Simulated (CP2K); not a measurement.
Two runs for the C K edge of 2-methylfuran. Run A: CP2K XAS_TDP, all-electron GAPW, PBEh(45%), aug-cc-pVDZ, TDA, no relativity. Run B differs in one setting.

First lines with a strength over 0.0015. A:

```csv
atom,energy (eV),states,"strength, one atom"
C1 (bonded to C and 3 H),284.02,2,0.0095
,284.75,1,0.0223
,285.13,1,0.0145
,285.83,1,0.0025
,286.31,1,0.0028
C2 (bonded to 2 C and O),282.95,1,0.0564
,285.90,1,0.0024
,286.56,1,0.0091
,286.71,1,0.0018
,287.11,1,0.0221
C3 (bonded to 2 C and H),282.15,1,0.0437
,284.00,1,0.0083
,284.20,1,0.0091
,284.83,1,0.0020
,284.97,1,0.0026
C4 (bonded to 2 C and H),282.02,1,0.0469
,284.13,1,0.0092
,284.47,1,0.0078
,285.80,1,0.0032
,285.95,1,0.0030
"C5 (bonded to C, O and H)",282.76,1,0.0528
,285.42,1,0.0141
,286.06,1,0.0076
,286.42,1,0.0030
,286.77,1,0.0109
```

B:

```csv
atom,energy (eV),states,"strength, one atom"
C1 (bonded to C and 3 H),290.45,2,0.0093
,291.18,1,0.0218
,291.56,1,0.0142
,292.26,1,0.0024
,292.73,1,0.0028
C2 (bonded to 2 C and O),288.47,1,0.0553
,291.42,1,0.0024
,292.08,1,0.0089
,292.23,1,0.0017
,292.63,1,0.0217
C3 (bonded to 2 C and H),288.08,1,0.0428
,289.93,1,0.0081
,290.13,1,0.0089
,290.76,1,0.0020
,290.90,1,0.0025
C4 (bonded to 2 C and H),288.00,1,0.0459
,290.10,1,0.0091
,290.44,1,0.0076
,291.77,1,0.0031
,291.92,1,0.0030
"C5 (bonded to C, O and H)",288.57,1,0.0517
,291.24,1,0.0138
,291.87,1,0.0075
,292.24,1,0.0029
,292.58,1,0.0107
```

Which was it: GW2X switched on, the functional, scalar relativity switched on, the basis?

GW2X switched on. GW2X shifts an atom's lines together and keeps their spacings. Against PBEh(45%) in aug-cc-pVDZ, the leading lines move by +6.43 eV (C1, to 290.45), +5.52 eV (C2, to 288.47), +5.93 eV (C3, to 288.08), +5.98 eV (C4, to 288.00) and +5.81 eV (C5, to 288.57).

Wall times of the underlying runs (CP2K, core-level spectrum, PBEh(45%), all-electron, C5H6O, 12 atoms, basis aug-cc-pVDZ): 2 runs, 47 s to 1.8 min each, on 2 threads of Arm Neoverse V1, shared host.

[Banner, clock and machine lines of the logs are left out without a mark of their own.]

[Logs are printed without paths, hosts, clocks, repeated set-up lines and the standing remarks that a program may print on its own settings, such as how far it seeks lower states.]

[Hosts, paths, dates, database ids (printed as entryN), source tags and the programs' standing remarks are cut or masked in the printed files.]
